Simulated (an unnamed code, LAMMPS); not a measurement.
# Aqueous K+ and formate, 1.1 mol of salt per kg of water at 300 K (152 atoms): cost and accuracy of settings, part 2 of 3

Aim: see how far forces, energy, pressure and gap of aqueous K+ and formate, 1.1 mol of salt per kg of water at 300 K (152 atoms) move when the settings change, and what each change costs. A setting counts as converged where the r.m.s. difference of forces stays under 1 % of the r.m.s. force.

unnamed code; Kohn-Sham DFT, PBE+D4, PAW (set soft_2), plane waves.

The cell: 51 O, 1 C, 99 H and 1 K. The network of contacts between molecules at the start is that of the classical potential that made the cell. The density was typed from a rule of thumb and may lie off the real one at this temperature. Sampling is at Γ alone, for a cell whose shortest periodic width is 12 Å.

So far. Step 4 (Cutoff 350 eV): Forces differ from the reference by 11 meV/Å r.m.s., 1.9 % of their size, over a tolerance of 1 %; the energy by +38 meV/atom, the pressure by +0.076 GPa and the gap by -0.0091 eV.

### 5. Charge +1 (smearing 0.025 eV, spin polarised)

One electron is taken out with the atoms held, which probes the frontier levels; spin is allowed. Besides, the occupations change to fermi-dirac smearing of 0.025 eV.

File input.yaml:

```yaml
crystal:
  lattice:
    - [11.52054, 0.0, 0.0]
    - [0.0, 11.52054, 0.0]
    - [0.0, 0.0, 11.52054]
  atoms:
    [... the 152 atom lines of step 3 ...]
total_charge: 1
kpoints:
  mp_grid: { grid: [1, 1, 1] }
hamiltonian:
  xc: pbe
  dispersion: d4
scf:
  occupations: { method: fermi_dirac, width: 0.025 }
output:
  forces: true
  stress: true
  populations: true
  dos:
    method: { smearing: { sigma: 0.1 } }
    de: 0.1
    projected: { site_lists: { C: [C], H: [H], K: [K], O: [O] } }
  eigenvalues: true
  write_density: true
  write_potential: true
  volumetric_format: npy
magnetization:
  spin_polarized: true
```

Run with:

```
$ dft run input.yaml --threads 4 --pin off --max-ram 8192MiB --backend cpu --events-out ev --progress --plain --runs-dir out
```

Numbers of over 12 decimals in the logs are rounded to 6 here.

What it wrote:

```text
[...]
Crystal: 152 atoms, lattice volume = 1529.039 Å³
Basis set: ecut = 420 eV, 29855 PW (Γ), exchange–correlation on 160×160×160 points (8 copies of the dense FFT grid, shifted against one another)
Bands: 361, of which v1, the nominal top of the filled ones, is band 209 counted from 1 (208 counted from 0)
Symmetry: 1 space group operations
[...]
k-points: 1
[...]
SCF iter   1: F=—  HF=-32375.153761 eV  |F-HF|=—  |Δ(HF+E_count)|=         —  Δρ=5.66e-2 (↑5.66e-2 ↓5.66e-2)  dr2=1.83e2  dr2_m=0.00e0  M=0.000 μB ∫|m|=0.000 μB  β_m=0.30  ethr=3.10e-3  ⟨swp⟩=8.0  Hψ=2032  notcnv=0  defer=46
[...]
spin=Collinear: Resta preconditioning applied to the charge; magnetization (m = ρ↑ − ρ↓) channel mixes plain (no charge-response kernel on spin).
SCF iter   2: F=—  HF=-32331.900241 eV  |F-HF|=—  |Δ(HF+E_count)|=    4.33e1  Δρ=2.76e-2 (↑2.76e-2 ↓2.76e-2)  dr2=4.18e1  dr2_m=0.00e0  M=0.000 μB ∫|m|=0.000 μB  β_m=0.39  ethr=3.10e-3  ⟨swp⟩=3.0  Hψ=631  notcnv=0  defer=148
SCF iter   3: F=—  HF=-32324.066474 eV  |F-HF|=—  |Δ(HF+E_count)|=    7.83e0  Δρ=1.80e-2 (↑1.80e-2 ↓1.80e-2)  dr2=1.76e1  dr2_m=0.00e0  M=0.000 μB ∫|m|=0.000 μB  β_m=0.43  ethr=3.10e-3  ⟨swp⟩=3.0  Hψ=642  notcnv=0  defer=143
[...]
SCF iter  49: F=—  HF=-32321.201412 eV  |F-HF|=—  |Δ(HF+E_count)|=  9.09e-11  Δρ=2.83e-7 (↑1.49e-7 ↓2.83e-7)  dr2=1.12e-9  dr2_m=5.18e-10  M=0.948 μB ∫|m|=1.023 μB  β_m=0.19  ethr=1.00e-12  ⟨swp⟩=6.0  Hψ=2443  notcnv=0
SCF iter  50: F=-32321.201412 eV  HF=-32321.201412 eV  |F-HF|=1.71e-10  |Δ(HF+E_count)|=  4.37e-11  Δρ=1.75e-7 (↑1.33e-7 ↓1.75e-7)  dr2=4.71e-10  dr2_m=2.58e-10  M=0.948 μB ∫|m|=1.023 μB  ethr=1.00e-12  ⟨swp⟩=5.0  Hψ=2122  notcnv=0
SCF 1 converged in 50 iterations: F = -32321.201412 eV  dr2 = 4.71e-10
[...]
SCF converged after 50 iterations
Magnetization: 0.9483 μB (208.9742 up, 208.0258 down)
Absolute magnetization: 1.0230 μB (∫|ρ↑−ρ↓|, with the PAW one-centre terms)
[...]
Per-site moments (μB) at R_I (Å): [(0.00237965, 0.526589), (-3.29629077347392e-5, 0.474464), (0.000983181, 0.514804), (0.000809185, 0.474464), (2.005085657155758e-5, 0.412485), [...]
Free energy (F): -32321.201412 eV
[...]
Internal energy: -32321.141258 eV  (E = F + TS)
E sigma→0 (E₀):  -32321.171335 eV
Entropy (-TS):   -0.060155 eV (-0.396 meV/atom)
Fermi energy:    -2.493373 eV
[...]
Σ components = -32321.201412   (vs F -32321.201412, Δ=0.00e0)
--- Forces (eV/Å), atoms counted from 1 ---
  atom   1  O      2.20549905    -0.38232617    -0.49006561
  atom   2  C     -4.13034220    -1.00773933    -0.20868771
  atom   3  O      0.45719237     0.83126764     0.99024503
  atom   4  H      0.81348175     0.10452813     0.32254956
[...]
atom 152  K      0.11971924    -0.12332347     0.48515086
  max |Σ_I F_I| component: 2.05e-5 eV/Å
--- Stress (GPa, compression-positive) ---
       -2.313523      -0.064059       0.330860
       -0.064059      -2.429580      -0.171234
        0.330860      -0.171234      -1.443304
  P = ⅓ Tr σ = -2.0621 GPa (-20.621 kbar)
--- Band table (eV) ---
[...]
--- Löwdin populations: 152 sites ---
  site symbol       q [e]    m [muB]
     0      O      6.4310     0.0043
     1      C      3.5312    -0.0002
     2      O      6.4101     0.0018
[...]
151      K      8.1489    -0.0003
  spilling = 0.010694 (of n_electrons = 417.000000)
```

The job ended after 55 s (4 threads of Intel Xeon Platinum 8488C (Sapphire Rapids), shared host; peak memory 3.1 GiB).

The program notes that spin was on with no starting moments and the stability of the SCF solution was not settled.

Keys that differ from the reference: magnetization.spin_polarized = true, scf.occupations.method = "fermi_dirac", scf.occupations.width = 0.025 and total_charge = 1.

Forces differ from the reference by 56 meV/Å r.m.s., 9.7 % of their size. It took 3.4 times the reference's time (shared host, so rough). The charged cell sits on a uniform background, and 6 levels, counted over both spins, are partly filled, with a moment of 0.95 μB; smearing, self-interaction or a start without moments can each leave the charge so.

The run gave:

| Property | Result |
| --- | --- |
| free energy | -32321.2014 eV |
| free energy per atom | -212.6395 eV/atom |
| SCF cycles | 50 |
| pressure | -2.062 GPa |
| r.m.s. force component | 0.5622 eV/Å |
| longest force | 4.257 eV/Å |
| Fermi energy | -2.493 eV |
| levels partly filled by over 2 per cent | 6 |
| total moment | 0.9483 μB |
| absolute moment | 1.023 μB |
| spilling of the projection | 0.01069 |

Length of the force by element and coordination:

| element | coordination | atoms | mean length of the force (eV/Å) | spread | least | most |
| --- | --- | --- | --- | --- | --- | --- |
| C | all | 1 | 4.26 | 0 | 4.26 | 4.26 |
| H | all | 99 | 0.931 | 0.332 | 0.188 | 1.67 |
| K | all | 1 | 0.515 | 0 | 0.515 | 0.515 |
| O | all | 51 | 0.660 | 0.367 | 0.121 | 2.29 |
| O | 1 | 2 | 1.83 | 0.46 | 1.37 | 2.29 |
| O | 2 | 43 | 0.622 | 0.277 | 0.121 | 1.37 |
| O | 3 | 6 | 0.544 | 0.212 | 0.195 | 0.884 |

Löwdin charges by element and coordination (they lack the spilled electrons, 0.029 e an atom on average):

| element | coordination | atoms | mean charge (e) | spread | least | most |
| --- | --- | --- | --- | --- | --- | --- |
| C | all | 1 | 0.469 | 0 | 0.469 | 0.469 |
| H | all | 99 | 0.388 | 0.0281 | 0.133 | 0.423 |
| K | all | 1 | 0.851 | 0 | 0.851 | 0.851 |
| O | all | 51 | -0.672 | 0.0549 | -0.721 | -0.410 |
| O | 1 | 2 | -0.421 | 0.0105 | -0.431 | -0.410 |
| O | 2 | 43 | -0.680 | 0.022 | -0.721 | -0.635 |
| O | 3 | 6 | -0.694 | 0.0078 | -0.708 | -0.683 |

Density of states as counts of states in windows of 1 eV (from the Fermi level), total and the larger projections:

| from (eV) | to (eV) | total up | total down | O p | H s |
| --- | --- | --- | --- | --- | --- |
| -14 | -11 | 0.0 | 0.0 | 0.0 | 0.0 |
| -11 | -10 | 3.0 | 3.0 | 0.1 | 0.0 |
| -10 | -9 | 0.3 | 0.3 | 0.2 | 0.1 |
| -9 | -8 | 0.8 | 0.8 | 0.7 | 0.3 |
| -8 | -7 | 6.3 | 6.3 | 8.2 | 3.6 |
| -7 | -6 | 32.8 | 32.6 | 44.9 | 18.9 |
| -6 | -5 | 11.7 | 12.0 | 16.5 | 6.1 |
| -5 | -4 | 1.5 | 1.4 | 1.9 | 0.2 |
| -4 | -3 | 16.4 | 16.1 | 25.5 | 3.3 |
| -3 | -2 | 21.7 | 21.6 | 36.1 | 2.6 |
| -2 | -1 | 19.2 | 18.3 | 34.7 | 0.8 |
| -1 | 0 | 43.3 | 42.9 | 84.3 | 0.7 |
| 0 | 1 | 0.2 | 1.8 | 1.9 | 0.0 |
| 1 | 4 | 0.0 | 0.0 | 0.0 | 0.0 |
| 4 | 5 | 2.0 | 2.0 | 0.8 | 1.3 |

Between -26 and -14 eV lie 102 more states.

The levels nearest the highest filled one (over half full), pooled over k-points and spins:

| level less the highest filled one (eV) | occupation |
| --- | --- |
| -0.088 | 0.976 |
| -0.0695 | 0.952 |
| -0.0603 | 0.932 |
| -0.0498 | 0.9 |
| -0.0204 | 0.734 |
| 0 | 0.55 |
| 4.67 | 0 |
| 4.68 | 0 |
| 4.77 | 0 |
| 4.77 | 0 |
| 5.95 | 0 |
| 5.96 | 0 |

Spin density in the ac plane at fractional y = 0.247, with atoms of O and H and K within 0.2 Å of it.

Values in units of 1e-2 e/Å³, 13 rows by 16 columns, each cell a mean:
```
 0.0  0.0  0.4  2.5  3.7  0.1  0.0  0.0  0.0  0.0  0.0  0.0  0.0  0.0  0.0  0.0
 0.0  0.0  0.1  0.4  0.5  0.0  0.4  0.2  0.0  0.0  0.0  0.0  0.0  0.0  0.3  0.1
 0.0  0.0  0.0  0.0 -0.1  0.3  9.1  1.7  0.0  0.0  0.0  0.0  0.0  0.0  0.0  0.0
 0.0  0.0  0.0  0.0  0.0  1.9  7.8  0.3  0.0  0.0  0.0  0.1  0.1  0.0  0.0  0.0
 0.0  0.0  0.1  0.1  0.0  0.2  0.3  0.1  0.0  0.0  0.0  0.0  0.0  0.0  0.0  0.0
 0.0  0.0  0.1  0.2  0.0  0.0  0.0  0.0  0.0  0.0  0.0  0.0  0.0  0.0  0.0  0.0
 0.0  0.0  0.0  0.1  0.0  0.0  0.0  0.0  0.0  0.0  0.0  0.0  0.0  0.0  0.0  0.0
 0.0  0.0  0.0  0.0  0.0  0.0  0.0  0.0  0.0  0.0  0.0  0.0  0.0  0.0  0.0  0.0
 0.0  0.1  0.1  0.0  0.0  0.0  0.0  0.1  0.0  0.0  0.0  0.0  0.0  0.0  0.0  0.0
-0.1  1.1  3.0  0.1  0.0 -0.1  0.7  0.6  0.0  0.0  0.0  0.0  0.0  0.0  0.0  0.0
 0.0  0.0  0.1  0.0  0.0  0.0  0.1  0.1  0.1  1.7  0.7  0.0  0.0  0.0  0.0  0.0
 0.0  0.0  0.0  0.0  0.0  0.0  0.0  0.0  0.2  6.0  1.5  0.0  0.0  0.0  0.0  0.0
 0.0  0.0  0.0  0.0  0.1  0.0  0.0  0.0  0.2  1.3  0.4  0.0  0.0  0.0  0.0  0.0
```
Columns run along a (11.5 Å), rows up along c (11.5 Å). Atoms in or near the plane, at fractional coordinates: O at (0.40, 0.76), H at (0.32, 0.79), H at (0.04, 0.27), O at (0.81, 0.49), H at (0.13, 0.53), O at (0.75, 0.71), O at (0.23, 0.94), H at (0.35, 0.24), O at (0.60, 0.11), O at (0.91, 0.87), H at (0.87, 0.95), H at (0.85, 0.81), K at (0.40, 0.48).

Electrostatic potential energy in the ac plane at fractional y = 0.247, with atoms of O and H and K within 0.2 Å of it. With pseudopotentials it is smooth inside the atoms' cores, unlike the true potential.

Ten even steps from '_' (-41 eV) to '@' (5 eV), each cell a mean:
```
@@@@@@@@%%##::..--%%@@@@@@@@@@@@@@@@@@@@@@@@@@@@@@@@%%++--##@@@@
@@@@@@@@@@##..__..##@@@@@@@@@@@@@@@@@@@@@@@@@@@@@@@@%%==..==##@@
@@@@@@@@@@@@**==**@@@@@@@@@@@@@@@@@@@@@@@@@@@@@@@@@@@@**____::%%
@@@@@@@@@@@@@@@@@@%%%%@@@@@@@@@@@@@@@@@@@@@@@@@@@@@@%%++..__--%%
@@@@@@@@@@@@@@@@%%==..==::--##@@@@@@@@@@@@@@@@@@@@@@**..==##%%@@
@@@@@@@@@@@@@@@@@@##==::____--@@@@@@@@@@@@%%%%**++##%%##%%@@@@@@
@@@@@@@@@@@@@@@@@@@@@@##----##@@@@@@@@@@@@@@++____::%%@@@@@@@@@@
@@@@@@@@@@@@@@@@@@@@@@@@@@@@@@@@@@@@@@@@@@@@**..__--%%@@@@@@@@@@
@@@@@@@@@@@@@@@@@@@@@@@@@@@@@@@@@@@@@@@@@@@@@@##--==%%@@@@@@@@@@
@@@@@@@@%%++++%%@@@@@@@@%%%%@@@@@@@@@@@@@@@@@@%%**##@@@@@@@@@@@@
@@@@@@**--::::**@@@@%%##++++**%%@@@@@@@@@@@@@@@@%%####%%@@@@@@@@
@@@@%%**--**##@@@@@@##--____..**%%@@@@@@@@@@@@@@**..__--%%@@@@@@
@@@@@@@@@@@@@@@@@@@@##::______++%%@@@@@@@@@@@@%%++____::%%@@@@@@
@@@@@@@@@@@@@@@@@@@@%%++--::==##@@@@@@@@@@@@@@%%%%**++##@@@@@@@@
@@@@@@@@@@@@@@@@@@@@@@%%%%%%%%@@@@@@@@@@@@@@@@@@@@@@@@@@@@@@@@@@
@@@@@@####@@@@@@@@@@@@@@@@@@@@@@@@@@@@@@@@@@@@@@@@@@@@@@@@@@@@@@
##++==....==@@@@@@@@@@%%%%%%@@@@@@@@@@@@@@@@@@@@@@@@@@@@@@@@@@@@
++..::....==@@@@@@@@**--++##@@@@@@@@@@@@@@@@@@@@@@@@%%**##%%@@%%
%%##%%####%%@@@@@@@@**::++%%@@@@@@@@@@@@@@@@@@@@@@@@##..--++%%@@
@@@@@@@@@@@@@@@@@@@@@@%%@@@@@@@@@@@@@@%%@@@@@@@@@@@@%%######@@@@
@@@@@@@@@@@@@@@@@@@@@@@@@@@@@@@@@@##--..--%%@@@@@@@@@@@@@@@@@@@@
@@@@@@@@@@@@@@@@@@@@@@@@@@@@@@@@@@**..__..**##%%@@@@@@@@@@@@@@@@
@@@@@@@@@@@@@@@@@@@@@@@@@@@@@@@@@@@@**++**%%%%@@@@@@@@@@@@@@@@@@
@@@@@@@@@@%%%%%%@@@@@@@@@@@@@@@@@@@@@@@@@@@@@@@@@@@@@@%%%%@@@@@@
```
Columns run along a (11.5 Å; values clipped at the 3rd and 97th percentile), rows up along c (11.5 Å). Atoms in or near the plane, at fractional coordinates: O at (0.40, 0.76), H at (0.32, 0.79), H at (0.04, 0.27), O at (0.81, 0.49), H at (0.13, 0.53), O at (0.75, 0.71), O at (0.23, 0.94), H at (0.35, 0.24), O at (0.60, 0.11), O at (0.91, 0.87), H at (0.87, 0.95), H at (0.85, 0.81), K at (0.40, 0.48).

### 6. Functional r2SCAN+D4 (500 eV)

The meta-GGA r2SCAN uses the kinetic energy density as well as the density and its gradient. Besides, the parameters of the dispersion term change with the functional and the cutoff goes from 420 to 500 eV.

This step: Kohn-Sham DFT, r2SCAN+D4, PAW (set soft_2), plane waves (unnamed code).

input.yaml, the sections that differ from step 5:

```yaml
hamiltonian:
  xc: r2scan
  dispersion: d4
scf:
  occupations: { method: gaussian, width: 0.05 }
output:
  forces: true
  stress: true
  populations: true
  dos:
    method: { smearing: { sigma: 0.08 } }
    de: 0.1
    projected: { site_lists: { C: [C], H: [H], K: [K], O: [O] } }
  eigenvalues: true
# crystal, kpoints: as in step 5
# total_charge: removed
# magnetization: removed
```

What it wrote:

```text
[...]
Crystal: 152 atoms, lattice volume = 1529.039 Å³
Basis set: ecut = 500 eV, 38911 PW (Γ), exchange–correlation on 360×360×360 points (64 copies of the dense FFT grid, shifted against one another)
Bands: 361, of which v1, the nominal top of the filled ones, is band 209 counted from 1 (208 counted from 0)
Symmetry: 1 space group operations
[...]
k-points: 1
[...]
SCF iter   1: F=—  HF=-32389.025245 eV  |F-HF|=—  |Δ(HF+E_count)|=         —  Δρ=6.13e-3  dr2=6.19e-1  dr2_τ=6.71e0  ethr=1.77e-3  ⟨swp⟩=6.0  Hψ=1690  notcnv=0  defer=79
[...]
SCF iter   8: F=—  HF=-32386.777755 eV  |F-HF|=—  |Δ(HF+E_count)|=   4.74e-6  Δρ=9.13e-6  dr2=1.12e-6  dr2_τ=1.45e-7  ethr=6.48e-10  ⟨swp⟩=3.0  Hψ=535  notcnv=0  defer=144
SCF iter   9: F=-32386.777756 eV  HF=-32386.777755 eV  |F-HF|=1.69e-7  |Δ(HF+E_count)|=   3.94e-7  Δρ=2.37e-6  dr2=8.86e-8  dr2_τ=9.53e-9  ethr=2.39e-11  ⟨swp⟩=13.0  Hψ=2710  notcnv=0
SCF 1 converged in 9 iterations: F = -32386.777756 eV  dr2 = 8.86e-8
[...]
SCF converged after 9 iterations
Free energy (F): -32386.777756 eV
[...]
Internal energy: -32386.777756 eV  (E = F + TS)
E sigma→0 (E₀):  -32386.777756 eV
Fermi energy:    -0.144708 eV
[...]
Σ components = -32386.777756   (vs F -32386.777756, Δ=0.00e0)
--- Forces (eV/Å), atoms counted from 1 ---
  atom   1  O      2.49331732    -0.91779053    -0.80656354
  atom   2  C     -4.11626455    -0.81078571    -0.28210931
  atom   3  O     -0.02917104     0.95082777     1.36919680
  atom   4  H      0.99409487     0.21793588     0.36037950
[...]
atom 152  K      0.10970820    -0.09401422     0.46546896
  max |Σ_I F_I| component: 1.20e-4 eV/Å
--- Stress (GPa, compression-positive) ---
       -4.562363      -0.168540       0.379157
       -0.168537      -4.701262      -0.208170
        0.379157      -0.208168      -3.250795
  P = ⅓ Tr σ = -4.1715 GPa (-41.715 kbar)
--- Band table (eV) ---
[...]
--- Löwdin populations: 152 sites ---
  site symbol       q [e]
     0      O      6.4621
     1      C      3.5001
     2      O      6.4412
[...]
151      K      8.1419
  spilling = 0.010623 (of n_electrons = 418.000000)
```

Elapsed: 37 s, on 4 threads; peak memory 4.3 GiB.

Forces differ from the reference by 263 meV/Å r.m.s., 46 % of their size; the pressure by -2.0 GPa and the gap by +0.61 eV. It took 37 s and 9 cycles; the reference's time can't be set against it, since the two runs asked for unlike analyses.

### 7. Functional LDA (no dispersion)

LDA has no gradient correction and tends to overbind. Besides, the dispersion term is dropped.

This step: Kohn-Sham DFT, LDA, PAW (set soft_2), plane waves (unnamed code).

Changes to input.yaml since step 6:

```diff
@@ -10,4 +10,3 @@
 hamiltonian:
-  xc: r2scan
-  dispersion: d4
+  xc: lda
 scf:
@@ -19,3 +18,3 @@
   dos:
-    method: { smearing: { sigma: 0.08 } }
+    method: { smearing: { sigma: 0.15 } }
     de: 0.1
```

What it wrote:

```text
[...]
Crystal: 152 atoms, lattice volume = 1529.039 Å³
Basis set: ecut = 420 eV, 29855 PW (Γ)
Bands: 361, of which v1, the nominal top of the filled ones, is band 209 counted from 1 (208 counted from 0)
Symmetry: 1 space group operations
[...]
k-points: 1
[...]
SCF iter   1: F=—  HF=-31621.354077 eV  |F-HF|=—  |Δ(HF+E_count)|=         —  Δρ=8.24e-3  dr2=8.21e-1  ethr=1.77e-3  ⟨swp⟩=6.0  Hψ=1655  notcnv=0  defer=71
[...]
SCF iter   9: F=—  HF=-31621.075556 eV  |F-HF|=—  |Δ(HF+E_count)|=   1.61e-6  Δρ=3.35e-6  dr2=1.87e-7  ethr=4.36e-10  ⟨swp⟩=2.0  Hψ=423  notcnv=0  defer=144
SCF iter  10: F=-31621.075556 eV  HF=-31621.075556 eV  |F-HF|=1.13e-8  |Δ(HF+E_count)|=   2.47e-7  Δρ=2.09e-6  dr2=5.74e-8  ethr=2.39e-11  ⟨swp⟩=14.0  Hψ=2332  notcnv=0
SCF 1 converged in 10 iterations: F = -31621.075556 eV  dr2 = 5.74e-8
[...]
SCF converged after 10 iterations
Free energy (F): -31621.075556 eV
[...]
Internal energy: -31621.075556 eV  (E = F + TS)
E sigma→0 (E₀):  -31621.075556 eV
Fermi energy:    -0.342015 eV
[...]
Σ components = -31621.075556   (vs F -31621.075556, Δ=0.00e0)
--- Forces (eV/Å), atoms counted from 1 ---
  atom   1  O      2.38469479    -0.76100981    -0.76776434
  atom   2  C     -3.72930201    -0.52546791    -0.11560654
  atom   3  O      0.10624473     0.95326965     1.11860654
  atom   4  H      0.73219201     0.05581014     0.28893253
[...]
atom 152  K      0.06748815    -0.06042256     0.39397108
  max |Σ_I F_I| component: 1.27e-4 eV/Å
--- Stress (GPa, compression-positive) ---
       -3.665327      -0.094879       0.305963
       -0.094879      -3.727925      -0.256615
        0.305963      -0.256615      -2.969909
  P = ⅓ Tr σ = -3.4544 GPa (-34.544 kbar)
--- Band table (eV) ---
[...]
--- Löwdin populations: 152 sites ---
  site symbol       q [e]
     0      O      6.4202
     1      C      3.5546
     2      O      6.4010
[...]
151      K      8.1668
  spilling = 0.010444 (of n_electrons = 418.000000)
```

Run time: 13 s. Hardware: 4 threads; peak memory 1.8 GiB; 48 s of CPU time.

Keys that differ from the reference: hamiltonian.dispersion removed and hamiltonian.xc = "lda".

Forces differ from the reference by 196 meV/Å r.m.s., 34 % of their size; the pressure by -1.3 GPa and the gap by -0.27 eV.

### 8. The ladder side by side

Each row is set against the plane-wave reference (Kohn-Sham DFT, PBE+D4, PAW (set soft_2), plane waves; r.m.s. force component 0.578 eV/Å). Energies are set beside the reference only for runs with its functional, potentials and electron count. The program adds a Pulay correction for the finite basis to its stress, so pressure follows the cutoff otherwise than in a code without one. Times are for 4 threads of Intel Xeon Platinum 8488C (Sapphire Rapids), shared host. The reference's time includes grids, which some other runs skip.

| run | Δ force, r.m.s. (meV/Å) | share of r.m.s. force (%) | Δ energy (meV/atom) | Δ pressure (GPa) | Δ gap (eV) | cycles | time | host memory (GiB) |
| --- | --- | --- | --- | --- | --- | --- | --- | --- |
| reference | - | - | - | - | - | 9 | 16 s | 1.9 |
| cutoff 350 eV | 11.2 | 1.93 | 38.0 | 0.0765 | -0.0091 | 9 | 13 s | 1.6 |
| charge +1 (smearing 0.025 eV, spin polarised) | 56.2 | 9.74 | - | - | - | 50 | 55 s | 3.1 |
| functional r2SCAN+D4 (500 eV) | 263 | 45.6 | - | -1.97 | 0.609 | 9 | 37 s | 4.3 |
| functional LDA (no dispersion) | 196 | 33.9 | - | -1.25 | -0.274 | 10 | 13 s | 1.8 |

(Continued in part 3 of 3.)

[Logs are printed without paths, hosts, clocks, repeated set-up lines and the standing remarks that a program may print on its own settings, such as how far it seeks lower states.]

[Hosts, paths, dates, database ids (printed as entryN), source tags and the programs' standing remarks are cut or masked in the printed files.]
